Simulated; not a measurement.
## 2H-WSSe monolayer in a perpendicular field

Wanted: the out-of-plane response of the 2H-WSSe monolayer. A positive field points along +c.

Calculated with an electronic-structure code; plane-wave DFT, PBE-D4, built-in PAW.

## Step 1: Starting point

The cell holds 3 atoms: 1 Se, 1 W and 1 S. Cell: a = 3.250 Å, b = 3.250 Å, c = 21.605 Å, α = 90.0°, β = 90.0°, γ = 120.0°. Vacuum lies along c.

## Step 2: Relaxing the slab

The starting cell is a guess, so the in-plane lattice and the atoms are relaxed first, with the slab cut off from its images along the normal. The program lengthens the vector along the normal by itself, so c and the volume that it reports differ from the typed ones.

input.yaml reads:

```yaml
crystal:
  lattice:
    - [3.25, 0.0, 0.0]
    - [-1.625, 2.8145825623, 0.0]
    - [0.0, 0.0, 21.6048128084]
  atoms:
    - { symbol: Se, position: [0.3333333333, 0.6666666667, 0.4165738477] }
    - { symbol: W, position: [0.0, 0.0, 0.5050133982] }
    - { symbol: S, position: [0.3333333333, 0.6666666667, 0.5834261523] }
  periodic: [true, true, false]
kpoints:
  mp_grid: { grid: [12, 12, 1] }
hamiltonian:
  xc: pbe
  dispersion: d4
scf:
  occupations: { method: fermi_dirac, width: 0.05 }
  convergence: { dr2_threshold: 1.0e-09 }
relax:
  f_tol: 0.004
  max_steps: 90
  cell: {}
output:
  write_potential: true
  write_density: true
  volumetric_format: npy
```

Launch:

```
$ dft run input.yaml --threads 2 --pin off --max-ram 3072MiB --backend cpu --events-out ev --progress --plain --runs-dir out
```

Numbers of over 12 decimals in the logs are rounded to 6 here.

Log:

```text
Warning: crystal.periodic: the lattice vector that does not repeat stood 0.000° off the slab's normal, 21.605 Å along it as the deck builds it. The run solves the slab on a vector along the normal, 31.010 Å long, with every atom where it was (on the deck's vector they left 18.00 Å outside them, and the widest stretch free of ions among them is 1.91 Å). A fractional position that the run reports is one of the run's ce [...]
Warning: relax.cell: scf.convergence.dr2_threshold = 1e-9 eV is looser than the 1.62082495088e-10 eV advised for a relaxation that steers and ends on the stress (1e-10 eV for each atom of the cell: 3, times the square of relax.cell.stress_2d_tol = 0.05 N/m over 13.6 Å (the atoms' height at the walk's start and 5 Å past either face), 3.675e-2 GPa, over a crystal's default 0.05). What an SCF threshold leaves in a stress goes as its square root, and in the free energy as the threshold itself, and one threshold admits the most on a small cell: [figures from the program's tests cut] Set scf.convergence.dr2_threshold to 1.62082495088e-10 eV or tighter. [rest of the remark cut]
crystal.periodic: the lattice vector that does not repeat stood 0.000° off the slab's normal, 21.605 Å along it as the deck builds it. The run solves the slab on a vector along the normal, 31.010 Å long, with every atom where it was (on the deck's vector they left 18.00 Å outside them, and the widest stretch free of ions among them is 1.91 Å). A fractional position that the run reports is one of the run's cell, which [...]
Engine: dft, x86_64-unknown-linux-gnu
Pseudopotentials: kind: paw
Pseudopotential: Se, paw, valence charge 16, recommended cutoff 420 eV (normal), Se.paw
Pseudopotential: W, paw, valence charge 14, recommended cutoff 420 eV (normal), W.paw
Pseudopotential: S, paw, valence charge 6, recommended cutoff 420 eV (normal), S.paw
Functional definition: PBE
  parameter kappa = 0.804
  parameter beta = 0.066725
  exchange = pbe_x(kappa = kappa, mu = beta*pi^2/3)
  correlation = pbe_c(beta = beta)
Crystal: 3 atoms, lattice volume = 283.657 Å³
Basis set: ecut = 420 eV, 5647 PW (Γ), exchange–correlation on 48×48×432 points (8 copies of the dense FFT grid, shifted against one another)
Bands: 22, of which v1, the nominal top of the filled ones, is band 18 counted from 1 (17 counted from 0)
Symmetry: 6 space group operations
Space group: P3m1 (ITA 156), of the structure as read, at distance tolerance 6.6e-5 Å
k-points: 19 of 144 (time reversal used)
Non-local potential: Se, projectors of the file, l = 0: 2, l = 1: 2, l = 2: 3, l = 3: 1
Non-local potential: W, projectors of the file, l = 0: 3, l = 1: 2, l = 2: 2, l = 3: 1
Non-local potential: S, projectors of the file, l = 0: 2, l = 1: 2, l = 2: 2
PAW form: soft (Blöchl's): semilocal exchange-correlation on the pseudo side does not see the compensation charge
PAW one-centre angular grid: Se, 590 points (default); XC on 64 Gauss nodes
PAW one-centre angular grid: W, 590 points (default); XC on 64 Gauss nodes
PAW one-centre angular grid: S, 110 points (default); XC on 64 Gauss nodes
Initial density: superposition of atomic densities (neutral atoms: chi_scale 0, normalization atom), corrected by the library's trained network
Initial wavefunctions: pseudopotential atomic-orbital guess
Functional: x = pbe(κ = 0.804, μ = 0.219515), c = pbe(β = 0.066725)
SCF iter   1: F=—  HF=-16758.565047 eV  |F-HF|=—  |Δ(HF+E_count)|=         —  Δρ=3.14e-3  dr2=2.22e-1  ethr=1.77e-3  ⟨swp⟩=12.5  Hψ=3087  notcnv=0
preconditioner: auto → Resta (q_TF=auto, 1.934 Å⁻¹)  ε∞=2.5  [insulator: Δε(μ)=1.224 eV  Ē_g=7.748 eV  σ=0.050 eV  W_gap=1.00  n_scr=18 (ndim 8)  ℏωp=9.4 eV  f_vac=0.761  D(μ)=0.00/eV (n_scr^D=0)  ε∞_Penn≈2.5  vacuum switching on, ρ_ref=4.4e-3 e/Å³]
SCF iter   2: F=—  HF=-16758.623259 eV  |F-HF|=—  |Δ(HF+E_count)|=   5.82e-2  Δρ=5.31e-3  dr2=9.57e-1  ethr=6.17e-4  ⟨swp⟩=4.3  Hψ=916  notcnv=0  recentre
SCF iter   3: F=—  HF=-16758.554515 eV  |F-HF|=—  |Δ(HF+E_count)|=   6.87e-2  Δρ=1.55e-3  dr2=8.63e-3  ethr=6.17e-4  ⟨swp⟩=3.2  Hψ=691  notcnv=0
SCF iter   4: F=—  HF=-16758.559018 eV  |F-HF|=—  |Δ(HF+E_count)|=   4.50e-3  Δρ=8.27e-4  dr2=4.96e-3  ethr=2.40e-5  ⟨swp⟩=3.6  Hψ=1078  notcnv=0
SCF iter   5: F=—  HF=-16758.558341 eV  |F-HF|=—  |Δ(HF+E_count)|=   6.78e-4  Δρ=2.49e-4  dr2=3.74e-4  ethr=1.38e-5  ⟨swp⟩=2.5  Hψ=503  notcnv=0
SCF iter   6: F=—  HF=-16758.558266 eV  |F-HF|=—  |Δ(HF+E_count)|=   7.51e-5  Δρ=1.62e-4  dr2=8.66e-5  ethr=1.04e-6  ⟨swp⟩=3.6  Hψ=924  notcnv=0
SCF iter   7: F=—  HF=-16758.558247 eV  |F-HF|=—  |Δ(HF+E_count)|=   1.88e-5  Δρ=2.13e-5  dr2=2.30e-6  ethr=2.41e-7  ⟨swp⟩=3.0  Hψ=874  notcnv=0
SCF iter   8: F=—  HF=-16758.558240 eV  |F-HF|=—  |Δ(HF+E_count)|=   6.86e-6  Δρ=7.86e-6  dr2=2.87e-7  ethr=6.38e-9  ⟨swp⟩=3.5  Hψ=964  notcnv=0
SCF iter   9: F=—  HF=-16758.558240 eV  |F-HF|=—  |Δ(HF+E_count)|=   3.93e-8  Δρ=2.88e-6  dr2=3.70e-8  ethr=7.97e-10  ⟨swp⟩=2.9  Hψ=915  notcnv=0
SCF iter  10: F=—  HF=-16758.558240 eV  |F-HF|=—  |Δ(HF+E_count)|=   4.44e-8  Δρ=5.99e-7  dr2=2.10e-9  ethr=1.03e-10  ⟨swp⟩=3.7  Hψ=1030  notcnv=0
SCF iter  11: F=-16758.558240 eV  HF=-16758.558240 eV  |F-HF|=8.19e-10  |Δ(HF+E_count)|=   5.14e-9  Δρ=1.17e-7  dr2=7.70e-11  ethr=2.78e-12  ⟨swp⟩=12.8  Hψ=3250  notcnv=0
SCF 1 converged in 11 iterations: F = -16758.558240 eV  dr2 = 7.70e-11
  greatest PAW one-centre occupation: 1.000 electrons in one spin orbital (limit 2), on the Se atom at site 0 (counted from 0), in its partial waves of l = 2
relax step   1: F+E_penalty+E_count = -16758.55824021 eV  Δ(F+E_penalty+E_count) = +0.000e0 eV  max|allowed force component| = 2.714e0 eV/Å  Δτ_max = 0.0000 Å  P = -6.679 N/m  Ω = 283.657 Å³  fix = [c, alpha, beta]  reactions: c +0.000 N/m  (11 SCF iters, accepted)
Crystal: 3 atoms, lattice volume = 280.816 Å³
Basis set: ecut = 420 eV, 5575 PW (Γ), exchange–correlation on 48×48×432 points (8 copies of the dense FFT grid, shifted against one another)
Initial density: handed on by an earlier stage of this run
Initial wavefunctions: those handed on with the density
iter 1 solved again at ethr=6.84e-4 eV; its pass at ethr=3.10e-3 eV (dr2=2.46e-1 eV) is discarded
SCF iter   1: F=—  HF=-16759.123492 eV  |F-HF|=—  |Δ(HF+E_count)|=         —  Δρ=6.97e-3  dr2=2.51e-1  ethr=6.84e-4  ⟨swp⟩=2.1  Hψ=3381  notcnv=0
preconditioner: auto → Resta (q_TF=auto, 1.937 Å⁻¹)  ε∞=2.2  [insulator: Δε(μ)=1.645 eV  Ē_g=8.431 eV  σ=0.050 eV  W_gap=1.00  n_scr=18 (ndim 8)  ℏωp=9.4 eV  f_vac=0.775  D(μ)=0.00/eV (n_scr^D=0)  ε∞_Penn≈2.2  vacuum switching on, ρ_ref=5.2e-3 e/Å³]
[...]
SCF 2 converged in 11 iterations: F = -16759.079429 eV  dr2 = 5.91e-11
relax step   2: F+E_penalty+E_count = -16759.07942899 eV  Δ(F+E_penalty+E_count) = -5.212e-1 eV  max|allowed force component| = 8.868e-1 eV/Å  Δτ_max = 0.1969 Å  P = -0.628 N/m  Ω = 280.816 Å³  energy of the carried Pulay correction = +8.606e-5 eV  fix = [c, alpha, beta]  reactions: c -0.000 N/m  (11 SCF iters, accepted)
Crystal: 3 atoms, lattice volume = 278.117 Å³
Basis set: ecut = 420 eV, 5527 PW (Γ), exchange–correlation on 48×48×432 points (8 copies of the dense FFT grid, shifted against one another)
iter 1 solved again at ethr=1.01e-5 eV; its pass at ethr=3.10e-3 eV (dr2=3.62e-3 eV) is discarded
SCF iter   1: F=—  HF=-16759.094925 eV  |F-HF|=—  |Δ(HF+E_count)|=         —  Δρ=7.99e-4  dr2=3.57e-3  ethr=1.01e-5  ⟨swp⟩=3.3  Hψ=3589  notcnv=0
preconditioner: auto → Resta (q_TF=auto, 1.940 Å⁻¹)  ε∞=2.2  [insulator: Δε(μ)=1.793 eV  Ē_g=8.534 eV  σ=0.050 eV  W_gap=1.00  n_scr=18 (ndim 8)  ℏωp=9.4 eV  f_vac=0.772  D(μ)=0.00/eV (n_scr^D=0)  ε∞_Penn≈2.2  vacuum switching on, ρ_ref=5.3e-3 e/Å³]
SCF iter   2: F=—  HF=-16759.095060 eV  |F-HF|=—  |Δ(HF+E_count)|=   1.35e-4  Δρ=5.71e-4  dr2=7.29e-3  ethr=9.91e-6  ⟨swp⟩=2.2  Hψ=633  notcnv=0
SCF iter   3: F=—  HF=-16759.094463 eV  |F-HF|=—  |Δ(HF+E_count)|=   5.97e-4  Δρ=3.35e-4  dr2=4.75e-4  ethr=9.91e-6  ⟨swp⟩=2.8  Hψ=564  notcnv=0
SCF iter   4: F=—  HF=-16759.094433 eV  |F-HF|=—  |Δ(HF+E_count)|=   2.96e-5  Δρ=1.09e-4  dr2=4.17e-5  ethr=1.32e-6  ⟨swp⟩=3.3  Hψ=695  notcnv=0
SCF iter   5: F=—  HF=-16759.094398 eV  |F-HF|=—  |Δ(HF+E_count)|=   3.58e-5  Δρ=5.24e-5  dr2=1.63e-5  ethr=1.16e-7  ⟨swp⟩=3.4  Hψ=805  notcnv=0
SCF iter   6: F=—  HF=-16759.094400 eV  |F-HF|=—  |Δ(HF+E_count)|=   2.11e-6  Δρ=1.35e-5  dr2=7.72e-7  ethr=4.52e-8  ⟨swp⟩=2.8  Hψ=651  notcnv=0
SCF iter   7: F=—  HF=-16759.094395 eV  |F-HF|=—  |Δ(HF+E_count)|=   4.61e-6  Δρ=5.24e-6  dr2=1.17e-7  ethr=2.15e-9  ⟨swp⟩=3.6  Hψ=849  notcnv=0
SCF iter   8: F=—  HF=-16759.094395 eV  |F-HF|=—  |Δ(HF+E_count)|=   4.85e-8  Δρ=1.12e-6  dr2=3.79e-9  ethr=3.25e-10  ⟨swp⟩=3.6  Hψ=886  notcnv=0
SCF iter   9: F=-16759.094395 eV  HF=-16759.094395 eV  |F-HF|=2.59e-9  |Δ(HF+E_count)|=   9.42e-9  Δρ=3.48e-7  dr2=2.93e-10  ethr=2.78e-12  ⟨swp⟩=13.8  Hψ=3601  notcnv=0
SCF 3 converged in 9 iterations: F = -16759.094395 eV  dr2 = 2.93e-10
relax step   3: F+E_penalty+E_count = -16759.09439508 eV  Δ(F+E_penalty+E_count) = -1.497e-2 eV  max|allowed force component| = 6.606e-2 eV/Å  Δτ_max = 0.0212 Å  P = -0.093 N/m  Ω = 278.117 Å³  energy of the carried Pulay correction = +1.686e-4 eV  fix = [c, alpha, beta]  reactions: c -0.000 N/m  (9 SCF iters, accepted)
[...]
relax step   4: F+E_penalty+E_count = -16759.09454648 eV  Δ(F+E_penalty+E_count) = -1.514e-4 eV  max|allowed force component| = 1.312e-2 eV/Å  Δτ_max = 0.0037 Å  P = +0.032 N/m  Ω = 278.131 Å³  energy of the carried Pulay correction = +1.682e-4 eV  fix = [c, alpha, beta]  reactions: c +0.000 N/m  (8 SCF iters, accepted)
[...]
relax step   5: F+E_penalty+E_count = -16759.09455176 eV  Δ(F+E_penalty+E_count) = -5.281e-6 eV  max|allowed force component| = 4.077e-4 eV/Å  Δτ_max = 0.0005 Å  P = -0.002 N/m  Ω = 278.173 Å³  energy of the carried Pulay correction = +1.669e-4 eV  fix = [c, alpha, beta]  reactions: c -0.000 N/m  (6 SCF iters, accepted)
Initial wavefunctions: pseudopotential atomic-orbital guess (no wavefunctions were taken with the density)
iter 1 solved again at ethr=7.96e-8 eV; its pass at ethr=3.10e-3 eV (dr2=2.86e-5 eV) is discarded
SCF iter   1: F=—  HF=-16759.094403 eV  |F-HF|=—  |Δ(HF+E_count)|=         —  Δρ=1.47e-5  dr2=8.69e-8  ethr=7.96e-8  ⟨swp⟩=7.2  Hψ=5645  notcnv=0
SCF iter   2: F=—  HF=-16759.094354 eV  |F-HF|=—  |Δ(HF+E_count)|=   4.91e-5  Δρ=7.43e-6  dr2=2.21e-8  ethr=2.41e-10  ⟨swp⟩=3.9  Hψ=1017  notcnv=0
SCF iter   3: F=—  HF=-16759.094354 eV  |F-HF|=—  |Δ(HF+E_count)|=   1.51e-8  Δρ=1.36e-6  dr2=1.71e-8  ethr=6.14e-11  ⟨swp⟩=2.9  Hψ=799  notcnv=0
SCF iter   4: F=—  HF=-16759.094354 eV  |F-HF|=—  |Δ(HF+E_count)|=  5.71e-10  Δρ=8.05e-7  dr2=8.60e-9  ethr=4.74e-11  ⟨swp⟩=3.1  Hψ=629  notcnv=0
SCF iter   5: F=—  HF=-16759.094354 eV  |F-HF|=—  |Δ(HF+E_count)|=  4.66e-10  Δρ=3.41e-7  dr2=1.35e-9  ethr=2.39e-11  ⟨swp⟩=1.8  Hψ=525  notcnv=0
SCF iter   6: F=-16759.094354 eV  HF=-16759.094354 eV  |F-HF|=8.00e-11  |Δ(HF+E_count)|=  5.09e-11  Δρ=9.57e-8  dr2=3.70e-11  ethr=2.78e-12  ⟨swp⟩=15.6  Hψ=3467  notcnv=0
SCF 6 converged in 6 iterations: F = -16759.094354 eV  dr2 = 3.70e-11
relax step   6: F+E_penalty+E_count = -16759.09435351 eV  Δ(F+E_penalty+E_count) = +1.982e-4 eV  max|allowed force component| = 3.915e-4 eV/Å  Δτ_max = 0.0000 Å  P = +0.001 N/m  Ω = 278.173 Å³  fix = [c, alpha, beta]  reactions: c +0.000 N/m  stress off target by 7.21e-4 N/m on what of the cell is left free  SCF on the basis re-selected at this cell (its energy is not comparable with the rows above)  (6 SCF iters)
basis re-selected at this cell: Δ(F+E_penalty+E_count) = +1.982e-4 eV, ΔP = +0.003 N/m vs the last step (what re-selecting the basis moved, of the pressure what is left beyond the Pulay correction that the steps carried, after the strain that the cell walked since its last selection, with what the two solves' SCF thresholds leave and, on support functions, any second-order correction that the steps lacked; it is no m [...]
SCF converged after 6 iterations
Free energy (F): -16759.094354 eV
Harris-Foulkes:  -16759.094354 eV  (|F-HF|=8.00e-11)
Internal energy: -16759.094354 eV  (E = F + TS)
E sigma→0 (E₀):  -16759.094354 eV
Fermi energy:    -4.525854 eV
--- Per-component energies (eV) ---
  E_band       = -1141.769391
  E_kinetic    = 677.821924
  E_local      = -84999.994323  (includes V_loc(G=0)·N_el)
  E_nonlocal   = -566.421130
  E_hartree    = 42041.977083
  E_xc         = -469.244962
  E_vxc        = -425.743729  (∫ρ·V_xc dr)
  E_paw        = -11074.261009  (= ΣΔE_a)
  E_vpaw       = 88.613618  (= ΣTr[D̂ρ^β])
  E_aug_tail   = -0.000666  (compensation charges beyond the density's cutoff)
  E_ewald      = 37632.115900
  E_disp       = -1.087170  (pairwise vdW)
  E_smearing   = -0.000000  (= −TS)
  E_closure    = 0.000000  (closes the sum)
  Σ components = -16759.094354   (vs F -16759.094354, Δ=0.00e0)
--- Forces (eV/Å), atoms counted from 1 ---
  atom   1  Se     0.00000000    -0.00000000    -0.00017032
  atom   2  W      0.00000000     0.00000000     0.00039209
  atom   3  S      0.00000000     0.00000000    -0.00021992
  max |Σ_I F_I| component: 1.84e-6 eV/Å
--- 2D stress c σ (N/m, compression-positive) ---
        0.000721       0.000000      -0.000000
        0.000000       0.000721      -0.000000
       -0.000000      -0.000000       0.000000
  P = ½ c Tr σ = 0.0007 N/m
--- Band table (eV; the first three rows and the last of 19) ---
  k-point 0: bands = [... 14 lower, -7.7072, -6.6006, -6.6006, -5.5492, -2.4077, -2.4077, -2.1640, -2.1640]
  k-point 1: bands = [... 14 lower, -7.8412, -6.7550, -6.6388, -5.5827, -2.6149, -2.5230, -2.3611, -2.1390]
  k-point 2: bands = [... 14 lower, -7.8140, -7.0214, -6.8228, -5.7952, -3.1986, -2.6089, -2.5730, -1.7236]
  k-point 18: bands = [... 14 lower, -9.1926, -8.6966, -7.7718, -5.3917, -3.5691, -2.3274, -1.5668, -0.0404]
  the weakly bound empty levels are not read free of the cell's end (no_gap_told)
--- Relaxed structure (5 steps of the walk, 5 accepted, 1 SCFs on fresh bases) ---
  F+E_penalty+E_count = -16759.09435351 eV   max|allowed force component| = 3.915e-4 eV/Å   (the final SCF, on the basis selected at the relaxed cell)
  cell:  # Å, volume = 278.1726 Å³
    - [3.218426, 0, 0]
    - [-1.609213, 2.787239, 0]
    - [0, 0, 31.009626]
  atoms:
    - { symbol: Se, position: [0.333333, 0.666667, 0.296002] }
    - { symbol: W, position: [0, -3.700743415524895e-17, 0.351409] }
    - { symbol: S, position: [0.333333, 0.666667, 0.401151] }
```

Elapsed: 30 s, on 2 threads of Intel Xeon 6975P-C (Granite Rapids), shared host; peak memory 0.59 GiB; 51 s of CPU time.

Relaxation path:

```csv
step,energy less that of the first step (eV),largest force component (eV/Å),volume (Å³)
1,0.0000,2.7139,283.66
2,-0.5212,0.8868,280.82
3,-0.5362,0.0661,278.12
4,-0.5363,0.0131,278.13
5,-0.5363,0.0004,278.17
6*,-0.5361,0.0004,278.17
```

Relaxation steps marked * repeat the geometry before them on a plane-wave basis chosen anew for their cell, so energy and pressure can jump there.

Forces are held to the 6 operations that the run works with; a distortion that breaks them can't arise in this run.

| cell as run | before | after | change |
| --- | --- | --- | --- |
| a (Å) | 3.250 | 3.218 | -1.0 % |
| b (Å) | 3.250 | 3.218 | -1.0 % |

The atoms that moved most (Å, along periodic axes as changes of fractional coordinates times the final cell, across vacuum about the mean position):

| atom | dx | dy | dz | length |
| --- | --- | --- | --- | --- |
| Se1 | 0.000 | 0.000 | 0.179 | 0.179 |
| S3 | 0.000 | 0.000 | -0.165 | 0.165 |
| W2 | 0.000 | 0.000 | -0.014 | 0.014 |

Final coordinates:

```xyz
3
Lattice="3.2184 0.0000 0.0000 -1.6092 2.7872 0.0000 0.0000 0.0000 31.0096" Properties=species:S:1:pos:R:3
Se    0.0000    1.8582    9.1789
W     0.0000    0.0000   10.8971
S     0.0000    1.8582   12.4395
```

The lattice constant a goes from 3.250 to 3.218 Å.

(Part 1 of 3 ends here.)

[Logs are printed without paths, hosts, clocks, repeated set-up lines and the standing remarks that a program may print on its own settings, such as how far it seeks lower states.]

[Hosts, paths, dates, database ids (printed as entryN), source tags and the programs' standing remarks are cut or masked in the printed files.]

[Maps of the electrostatic potential energy from the program leave out the sawtooth potential of an applied field or a dipole correction, so their vacuum need not be flat; planar profiles and work functions include it.]
